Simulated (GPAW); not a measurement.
Records of electronic-structure calculations.

### Screening of a field by OH/Cu(110)

The cell holds 7 atoms: 5 Cu, 1 O and 1 H. Cell: a = 3.610 Å, b = 2.553 Å, c = 23.599 Å, α = 90.0°, β = 90.0°, γ = 90.0°. Vacuum lies along c.

```
method                                         : GPAW, PAW setups; slab in vacuum (and 2 further levels or steps)
program                                        : GPAW 26.7.0
settings of one run                            : mode pw, cutoff 500 eV, PBE, k mesh (9, 12), fermi-dirac smearing, smearing width 0.1 eV, nbands 160, dipole on, probe 5.8 Å
cost                                           : 9 runs, 2.2 h in all on 1 thread of Arm Neoverse V2, shared host (the runs of this entry)
notes                                          : This run has no spin polarisation, although Cu can carry a moment. The in-plane lattice was kept as typed, which isn’t the functional’s own and leaves some strain; spin-orbit coupling and temperature are left out.
work function, upper and lower face            : 3.240 and 4.494 eV
dipole along the normal                        : 0.0638 e Å
induced dipole per field                       : 0.465 e Å per V/Å
out-of-plane polarisability per area, α/(ε0 A) : 9.13 Å
```

The field induces 0.465 e Å per V/Å, a polarisable thickness α/(ε0 A) of 9.13 Å beside 7.57 Å between the outermost nuclei. A perfect conductor would give the distance between its two image planes; a dielectric of thickness t gives t(1 - 1/ε). The two faces differ by 1.3 eV, the step that the slab's dipole makes (e p/(ε0 A) gives 1.3 eV), so the dipole layer is needed.

[Logs are printed without paths, hosts, clocks, repeated set-up lines and the standing remarks that a program may print on its own settings, such as how far it seeks lower states.]

[Hosts, paths, dates, database ids (printed as entryN), source tags and the programs' standing remarks are cut or masked in the printed files.]
